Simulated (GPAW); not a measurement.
## 1T-PtTe2 monolayer: simulated STM images

What would a tunnelling microscope show on 1T-PtTe2 monolayer?

Method: GPAW, PAW setups; layer in a repeated cell with vacuum, relaxation of atoms and in-plane cell, in the first sound run; inputs show where later runs differ, in GPAW 26.7.0.

### 1. Set-up

The cell holds 3 atoms: 2 Te and 1 Pt. Cell: a = 4.020 Å, b = 4.020 Å, c = 18.448 Å, α = 90.0°, β = 90.0°, γ = 120.0°. Vacuum lies along c.

### 2. Relaxing the atoms

Forces are removed first; all later runs use this geometry.

Input file run.py:

```python
import json
import numpy as np
from ase import Atoms
from ase.filters import FrechetCellFilter
from ase.optimize import BFGS
from gpaw import GPAW, PW

slab = Atoms(
    ['Te', 'Pt', 'Te'],
    positions=[
        [2.01000, 1.16047, 8.00000],
        [0.00000, 0.00000, 9.22416],
        [-0.00000, 2.32095, 10.44833]],
    cell=[[4.02, 0.0, 0.0], [-2.01, 3.48142, 0.0], [0.0, 0.0, 18.4483]],
    pbc=[True, True, True])

slab.calc = GPAW(mode=PW(600), xc='PBE', kpts={'size': (9, 9, 1), 'gamma': True},
                 occupations={'name': 'fermi-dirac', 'width': 0.05}, nbands='160%',
                 convergence={'density': 1e-05}, maxiter=200,
                 symmetry={'tolerance': 1e-3}, txt='slab.txt')
result = {}
# The in-plane cell is free; stress needs a cell that repeats along all three vectors
path = []
opt = BFGS(FrechetCellFilter(slab, mask=[1, 1, 0, 0, 0, 1]), maxstep=0.2)
opt.attach(lambda: path.append((slab.get_potential_energy(), slab.positions.tolist(), slab.get_forces().tolist())))
result['relaxed'] = bool(opt.run(fmax=0.02, steps=45))
result['path'] = path
result['cell'] = slab.cell.tolist()
print('in-plane lattice', slab.cell.cellpar().round(4)[[0, 1, 5]])
energy = slab.get_potential_energy()
fermi = slab.calc.get_fermi_level()
v = slab.calc.get_electrostatic_potential().mean((0, 1)) - fermi
n = slab.calc.get_pseudo_density().mean((0, 1))
L = slab.cell[2, 2]
z = np.arange(len(v)) * L / len(v)
low, high = slab.positions[:, 2].min(), slab.positions[:, 2].max()
below, above = np.interp([low - 5.8, high + 5.8], z, v)
slopes = [np.interp(x, z, np.gradient(v, z)) for x in (low - 5.8, high + 5.8)]
eps = np.array([[slab.calc.get_eigenvalues(k, s) for k in range(len(slab.calc.get_ibz_k_points()))]
                for s in range(slab.calc.get_number_of_spins())]) - fermi
top, bottom = eps[eps < 0].max(), eps[eps > 0].min()
dipole = slab.get_dipole_moment()[2]
print(f'energy {energy:.4f} eV, Fermi level {fermi:.4f} eV, dipole {dipole:.5f} e A')
print(f'potential 5.8 A off the faces, from the Fermi level: lower {below:.4f} eV, upper {above:.4f} eV')
print(f'slope of the potential there: lower {slopes[0]:.5f}, upper {slopes[1]:.5f} eV/A')
print(f'nearest levels on the mesh: {top:.4f} and {bottom:.4f} eV')
print('magnetic moment', round(slab.get_magnetic_moment(), 3))
result.update(energy=energy, fermi=fermi, dipole=dipole, below=below, above=above, slopes=slopes, edges=[top, bottom],
              z=z.tolist(), v=v.tolist(), n=n.tolist(), positions=slab.positions.tolist(),
              forces=slab.get_forces(apply_constraint=False).tolist(), moments=slab.get_magnetic_moments().tolist())
json.dump(result, open('result.json', 'w'))
```

The run is started by

```bash
OMP_NUM_THREADS=1 OPENBLAS_NUM_THREADS=1 python run.py
```

The program printed:

```text
Step          Energy          fmax
BFGS:    0      -13.655730        1.933223
BFGS:    1      -13.791585        1.365875
BFGS:    2      -13.912136        0.400879
BFGS:    3      -13.920694        0.328156
BFGS:    4      -13.930199        0.402112
BFGS:    5      -13.942370        0.367847
BFGS:    6      -13.951449        0.199208
BFGS:    7      -13.954280        0.054358
BFGS:    8      -13.954555        0.006959
in-plane lattice [  4.0138   4.0138 120.    ]
energy -13.9545 eV, Fermi level -0.7455 eV, dipole -0.00018 e A
potential 5.8 A off the faces, from the Fermi level: lower 4.4372 eV, upper 4.4363 eV
slope of the potential there: lower 0.00027, upper 0.00018 eV/A
nearest levels on the mesh: -0.3348 and 0.3947 eV
magnetic moment 0.0
```

Wall time 6.3 min (1 thread of Arm Neoverse V2, shared host); peak memory 0.38 GiB.

Numbers from this step:

```
dipole along the normal                    : -1.85e-4 e·Å
levels nearest the Fermi level on the mesh : -0.3348, 0.3947 eV from the Fermi level
```

The electrostatic potential energy of an electron (without an applied field's), less the Fermi level, planar mean by z:

| z (Å) | electrostatic potential energy of an electron (without an applied field's), less the Fermi level, planar mean (eV) |
| --- | --- |
| 0.0 | 4.44 |
| 0.5 | 4.44 |
| 1.0 | 4.44 |
| 1.5 | 4.44 |
| 2.0 | 4.44 |
| 2.5 | 4.44 |
| 3.0 | 4.44 |
| 3.5 | 4.44 |
| 4.0 | 4.44 |
| 4.5 | 4.43 |
| 5.0 | 4.41 |
| 5.5 | 4.34 |
| 6.0 | 4.08 |
| 6.5 | 3.10 |
| 7.0 | -0.545 |
| 7.5 | -10.6 |
| 8.0 | -14.9 |
| 8.5 | -7.68 |
| 9.0 | -11.4 |
| 9.5 | -10.8 |
| 10.0 | -7.97 |
| 10.5 | -15.4 |
| 11.0 | -9.33 |
| 11.5 | 0.0816 |
| 12.0 | 3.27 |
| 12.5 | 4.13 |
| 13.0 | 4.35 |
| 13.5 | 4.41 |
| 14.0 | 4.43 |
| 14.5 | 4.43 |
| 15.0 | 4.44 |
| 15.5 | 4.44 |
| 16.0 | 4.44 |
| 16.5 | 4.44 |
| 17.0 | 4.44 |
| 17.5 | 4.44 |
| 18.0 | 4.44 |

Pseudo valence density, planar mean against z:

| z (Å) | pseudo valence density, planar mean (e/Å³) |
| --- | --- |
| 0.00 | 0 |
| 0.53 | 0 |
| 1.05 | 0 |
| 1.41 | 0 |
| 1.93 | 0 |
| 2.46 | 0 |
| 2.99 | 6.4e-6 |
| 3.51 | 2.1e-5 |
| 3.87 | 5.1e-5 |
| 4.39 | 2.0e-4 |
| 4.92 | 7.7e-4 |
| 5.45 | 0.00311 |
| 5.97 | 0.0129 |
| 6.50 | 0.0522 |
| 6.85 | 0.122 |
| 7.38 | 0.233 |
| 7.91 | 0.125 |
| 8.43 | 0.423 |
| 8.96 | 0.951 |
| 9.31 | 1.20 |
| 9.84 | 0.499 |
| 10.37 | 0.233 |
| 10.89 | 0.182 |
| 11.42 | 0.173 |
| 11.77 | 0.0808 |
| 12.30 | 0.0207 |
| 12.83 | 0.00498 |
| 13.35 | 0.00123 |
| 13.88 | 3.1e-4 |
| 14.41 | 8.2e-5 |
| 14.76 | 3.4e-5 |
| 15.29 | 8.2e-6 |
| 15.81 | 3.0e-6 |
| 16.34 | 0 |
| 16.87 | 0 |
| 17.22 | 0 |
| 17.75 | 0 |
| 18.27 | 0 |

The relaxation lowered the energy of the cell by 0.299 eV (energies extrapolated to zero smearing; the optimiser's log prints free energies). The largest force left on a free atom is 0.0070 eV/Å.

### 3. Plane waves, PBE

With the geometry fixed, the planar mean of the potential gives the vacuum level on each side.

This step: GPAW, PAW setups; slab in vacuum (GPAW 26.7.0).

The cell differs from the one that the last finished run ended in (c 18.448 → 18.778 Å).

Input file run.py:

```python
import json
import numpy as np
from ase import Atoms
from ase.dft.stm import STM
from gpaw import GPAW, PW

slab = Atoms(
    ['Te', 'Pt', 'Te'],
    positions=[
        [2.00688, 1.15867, 8.00000],
        [-0.00000, -0.00000, 9.38908],
        [0.00000, 2.31734, 10.77817]],
    cell=[[4.01375, 0.0, 0.0], [-2.00688, 3.47601, 0.0], [0.0, 0.0, 18.7782]],
    pbc=[True, True, False])

slab.calc = GPAW(mode=PW(400), xc='PBE', kpts={'size': (9, 9, 1), 'gamma': True},
                 occupations={'name': 'fermi-dirac', 'width': 0.05}, nbands='160%',
                 convergence={'density': 1e-05}, maxiter=200,
                 poissonsolver={'dipolelayer': 'xy'},
                 symmetry={'tolerance': 1e-3}, txt='slab.txt')
result = {}
energy = slab.get_potential_energy()
fermi = slab.calc.get_fermi_level()
v = slab.calc.get_electrostatic_potential().mean((0, 1)) - fermi
n = slab.calc.get_pseudo_density().mean((0, 1))
L = slab.cell[2, 2]
z = np.arange(len(v)) * L / len(v)
low, high = slab.positions[:, 2].min(), slab.positions[:, 2].max()
below, above = np.interp([low - 5.8, high + 5.8], z, v)
slopes = [np.interp(x, z, np.gradient(v, z)) for x in (low - 5.8, high + 5.8)]
eps = np.array([[slab.calc.get_eigenvalues(k, s) for k in range(len(slab.calc.get_ibz_k_points()))]
                for s in range(slab.calc.get_number_of_spins())]) - fermi
top, bottom = eps[eps < 0].max(), eps[eps > 0].min()
dipole = slab.get_dipole_moment()[2]
print(f'energy {energy:.4f} eV, Fermi level {fermi:.4f} eV, dipole {dipole:.5f} e A')
print(f'potential 5.8 A off the faces, from the Fermi level: lower {below:.4f} eV, upper {above:.4f} eV')
print(f'slope of the potential there: lower {slopes[0]:.5f}, upper {slopes[1]:.5f} eV/A')
print(f'nearest levels on the mesh: {top:.4f} and {bottom:.4f} eV')
print('magnetic moment', round(slab.get_magnetic_moment(), 3))
result.update(energy=energy, fermi=fermi, dipole=dipole, below=below, above=above, slopes=slopes, edges=[top, bottom],
              z=z.tolist(), v=v.tolist(), n=n.tolist(), positions=slab.positions.tolist(),
              forces=slab.get_forces(apply_constraint=False).tolist(), moments=slab.get_magnetic_moments().tolist())

# Images need the states of the whole zone, up to time reversal
slab.calc = slab.calc.fixed_density(symmetry={'point_group': False}, txt='states.txt', nbands='250%',
                                    convergence={'bands': 'CBM+1.8'})
stm = STM(slab)
result['stm'] = []
for bias in [-2.0, -1.0, 1.5]:
    height = high + 4.0
    current = stm.get_averaged_current(bias, height)
    x, y, h = stm.scan(bias, current)
    i, f = divmod(height / L * stm.ldos.shape[2], 1)
    I = abs((1 - f) * stm.ldos[:, :, int(i)] + f * stm.ldos[:, :, int(i) + 1])
    print(f'bias {bias} V: mean current at 4.0 A {current:.4e}, corrugation {np.ptp(h):.4f} A')
    result['stm'].append(dict(bias=bias, current=current, h=(h - high).tolist(), I=I.tolist()))
json.dump(result, open('result.json', 'w'))
```

The program printed:

```text
energy -13.8978 eV, Fermi level -0.8093 eV, dipole -0.00095 e A
potential 5.8 A off the faces, from the Fermi level: lower 4.4336 eV, upper 4.4387 eV
slope of the potential there: lower 0.00003, upper -0.00003 eV/A
nearest levels on the mesh: -0.3347 and 0.3947 eV
magnetic moment 0.0
bias -2.0 V: mean current at 4.0 A 2.0231e-05, corrugation 0.3196 A
bias -1.0 V: mean current at 4.0 A 1.4415e-05, corrugation 0.2403 A
bias 1.5 V: mean current at 4.0 A 3.7718e-05, corrugation 0.2633 A
```

Run time: 1.7 min. Hardware: 1 thread; peak memory 0.39 GiB.

This step gave:

| Item | Value |
| --- | --- |
| dipole along the normal | -9.46e-4 e·Å |
| levels nearest the Fermi level on the mesh | -0.3347, 0.3947 eV from the Fermi level |
| upper work function | 4.439 eV |
| lower work function | 4.434 eV |
| corrugation -2 | 0.3196 Å |
| corrugation -1 | 0.2403 Å |
| corrugation 1.5 | 0.2633 Å |
| upper ionisation energy | 4.773 eV |

Table of electrostatic potential energy of an electron (without an applied field's), less the Fermi level, planar mean by z:

| z (Å) | electrostatic potential energy of an electron (without an applied field's), less the Fermi level, planar mean (eV) |
| --- | --- |
| 0.0 | 4.44 |
| 0.5 | 4.43 |
| 1.0 | 4.43 |
| 1.5 | 4.43 |
| 2.0 | 4.43 |
| 2.5 | 4.43 |
| 3.0 | 4.43 |
| 3.5 | 4.43 |
| 4.0 | 4.43 |
| 4.5 | 4.43 |
| 5.0 | 4.42 |
| 5.5 | 4.37 |
| 6.0 | 4.20 |
| 6.5 | 3.57 |
| 7.0 | 1.18 |
| 7.5 | -6.59 |
| 8.0 | -15.8 |
| 8.5 | -9.25 |
| 9.0 | -9.39 |
| 9.5 | -12.4 |
| 10.0 | -7.60 |
| 10.5 | -13.0 |
| 11.0 | -13.2 |
| 11.5 | -2.18 |
| 12.0 | 2.63 |
| 12.5 | 3.96 |
| 13.0 | 4.31 |
| 13.5 | 4.40 |
| 14.0 | 4.43 |
| 14.5 | 4.44 |
| 15.0 | 4.44 |
| 15.5 | 4.44 |
| 16.0 | 4.44 |
| 16.5 | 4.44 |
| 17.0 | 4.44 |
| 17.5 | 4.44 |
| 18.0 | 4.44 |
| 18.5 | 4.44 |

The pseudo valence density, planar mean by z:

| z (Å) | pseudo valence density, planar mean (e/Å³) |
| --- | --- |
| 0.00 | 0 |
| 0.42 | 0 |
| 1.04 | 0 |
| 1.46 | 0 |
| 2.09 | 0 |
| 2.50 | 0 |
| 2.92 | 3.0e-6 |
| 3.55 | 1.6e-5 |
| 3.96 | 4.4e-5 |
| 4.59 | 2.2e-4 |
| 5.01 | 6.3e-4 |
| 5.42 | 0.00189 |
| 6.05 | 0.0102 |
| 6.47 | 0.0312 |
| 7.09 | 0.143 |
| 7.51 | 0.235 |
| 7.93 | 0.106 |
| 8.55 | 0.407 |
| 8.97 | 0.695 |
| 9.60 | 1.04 |
| 10.02 | 0.492 |
| 10.64 | 0.158 |
| 11.06 | 0.182 |
| 11.48 | 0.205 |
| 12.10 | 0.0537 |
| 12.52 | 0.0179 |
| 13.14 | 0.00329 |
| 13.56 | 0.00109 |
| 13.98 | 3.7e-4 |
| 14.61 | 7.4e-5 |
| 15.02 | 2.6e-5 |
| 15.65 | 5.6e-6 |
| 16.07 | 2.3e-6 |
| 16.48 | 0 |
| 17.11 | 0 |
| 17.53 | 0 |
| 18.15 | 0 |
| 18.57 | 0 |

Tip height over the top atom over a1 and a2. Sample bias -2 V, constant current at the mean current 4.0 Å over the top atom.

Values in Å, 12 rows by 16 columns, each cell a mean:
```
3.85 3.89 3.93 3.97 4.01 4.04 4.06 4.07 4.06 4.05 4.03 4.00 3.96 3.92 3.87 3.85
3.90 3.94 3.99 4.02 4.07 4.09 4.11 4.11 4.10 4.08 4.04 4.01 3.96 3.92 3.88 3.87
3.95 3.99 4.04 4.08 4.11 4.13 4.14 4.13 4.11 4.08 4.04 4.00 3.95 3.92 3.90 3.92
4.00 4.04 4.08 4.12 4.14 4.15 4.15 4.14 4.11 4.07 4.03 3.99 3.95 3.93 3.93 3.96
4.02 4.06 4.10 4.13 4.14 4.14 4.14 4.11 4.07 4.04 4.00 3.97 3.94 3.94 3.96 3.99
4.03 4.07 4.10 4.12 4.13 4.12 4.10 4.07 4.03 4.00 3.98 3.95 3.93 3.95 3.97 4.00
4.03 4.05 4.07 4.08 4.08 4.07 4.04 4.02 3.99 3.97 3.95 3.93 3.93 3.95 3.98 4.00
4.01 4.02 4.03 4.03 4.03 4.01 4.00 3.98 3.96 3.94 3.93 3.92 3.93 3.95 3.97 3.99
3.97 3.98 3.98 3.98 3.97 3.97 3.96 3.94 3.93 3.93 3.93 3.93 3.93 3.94 3.95 3.96
3.92 3.92 3.92 3.92 3.92 3.93 3.94 3.94 3.95 3.95 3.95 3.95 3.94 3.93 3.93 3.92
3.86 3.86 3.87 3.89 3.92 3.94 3.96 3.97 3.98 3.98 3.98 3.97 3.95 3.92 3.90 3.88
3.84 3.85 3.88 3.91 3.95 3.98 4.00 4.01 4.02 4.01 4.01 3.99 3.95 3.92 3.88 3.85
```
Columns: a1 from 0 to 0.95; rows upwards: a2 from 0 to 0.95.

Local density of states summed over the bias window over a1 and a2. Sample bias -2 V, constant height 4.0 Å over the top atom.

Values in units of 1e-5 arbitrary, 12 rows by 16 columns, each cell a mean:
```
1.5 1.6 1.7 1.9 2.1 2.3 2.4 2.4 2.4 2.3 2.2 2.0 1.8 1.7 1.6 1.5
1.6 1.8 2.0 2.2 2.4 2.6 2.7 2.7 2.6 2.5 2.3 2.1 1.8 1.7 1.6 1.5
1.8 2.0 2.2 2.5 2.7 2.8 2.9 2.8 2.7 2.5 2.3 2.0 1.8 1.7 1.6 1.6
2.0 2.3 2.5 2.7 2.9 2.9 2.9 2.8 2.6 2.4 2.2 2.0 1.8 1.7 1.7 1.8
2.2 2.4 2.6 2.8 2.9 2.9 2.8 2.7 2.5 2.2 2.0 1.9 1.7 1.7 1.8 2.0
2.2 2.4 2.6 2.7 2.8 2.7 2.6 2.4 2.2 2.0 1.9 1.8 1.7 1.8 1.9 2.0
2.2 2.3 2.4 2.5 2.5 2.4 2.3 2.1 2.0 1.9 1.8 1.7 1.7 1.8 1.9 2.0
2.1 2.1 2.2 2.2 2.2 2.1 2.0 1.9 1.8 1.7 1.7 1.7 1.7 1.8 1.9 2.0
1.9 1.9 1.9 1.9 1.9 1.9 1.8 1.8 1.7 1.7 1.7 1.7 1.7 1.7 1.8 1.8
1.7 1.7 1.7 1.7 1.7 1.7 1.7 1.7 1.8 1.8 1.8 1.8 1.7 1.7 1.7 1.7
1.5 1.5 1.5 1.6 1.7 1.8 1.8 1.9 1.9 1.9 1.9 1.9 1.8 1.7 1.6 1.5
1.5 1.5 1.5 1.6 1.8 1.9 2.0 2.1 2.1 2.1 2.1 2.0 1.8 1.7 1.5 1.5
```
Columns: a1 from 0 to 0.95; rows upwards: a2 from 0 to 0.95.

Tip height over the top atom over a1 and a2. Sample bias -1 V, constant current at the mean current 4.0 Å over the top atom.

Ten even steps from '_' (3.89 Å) to '@' (4.13 Å):
```
____..::--==++++********++++==--::..____
__..::--==++**##########**++==--::..____
..::--==++**##%%%%%%%%##**++==--::..____
::--==++**##%%@@@@@@%%##**++==--::......
--==++**##%%@@@@@@@@%%##**++==--::....::
==++**##%%@@@@@@@@@@%%##**++==--::::::--
==++##%%@@@@@@@@@@@@%%##++==--::::::::--
++**##%%@@@@@@@@@@%%##**++==--::::::--==
++**##%%@@@@@@@@%%##**++==--::::::::--==
++**##%%%%%%%%%%##**++==----::::::----==
++**############**++====--::::::::--====
++++**********++++==----::::..::::----==
==++++++++++++====----::::....::::----==
==============----::::::......::::::----
--------------::::::::::::::::::::::::--
::::::::::::::::::::::::::::::::::::::::
............::::::::--------::::::::....
________....::::------==------::::....__
________..::----============----::..____
______..::--====++++++++++====--::..____
```
Columns: a1 from 0 to 0.95; rows upwards: a2 from 0 to 0.95.

(Continued in part 2 of 2.)

[Logs are printed without paths, hosts, clocks, repeated set-up lines and the standing remarks that a program may print on its own settings, such as how far it seeks lower states.]

[Hosts, paths, dates, database ids (printed as entryN), source tags and the programs' standing remarks are cut or masked in the printed files.]
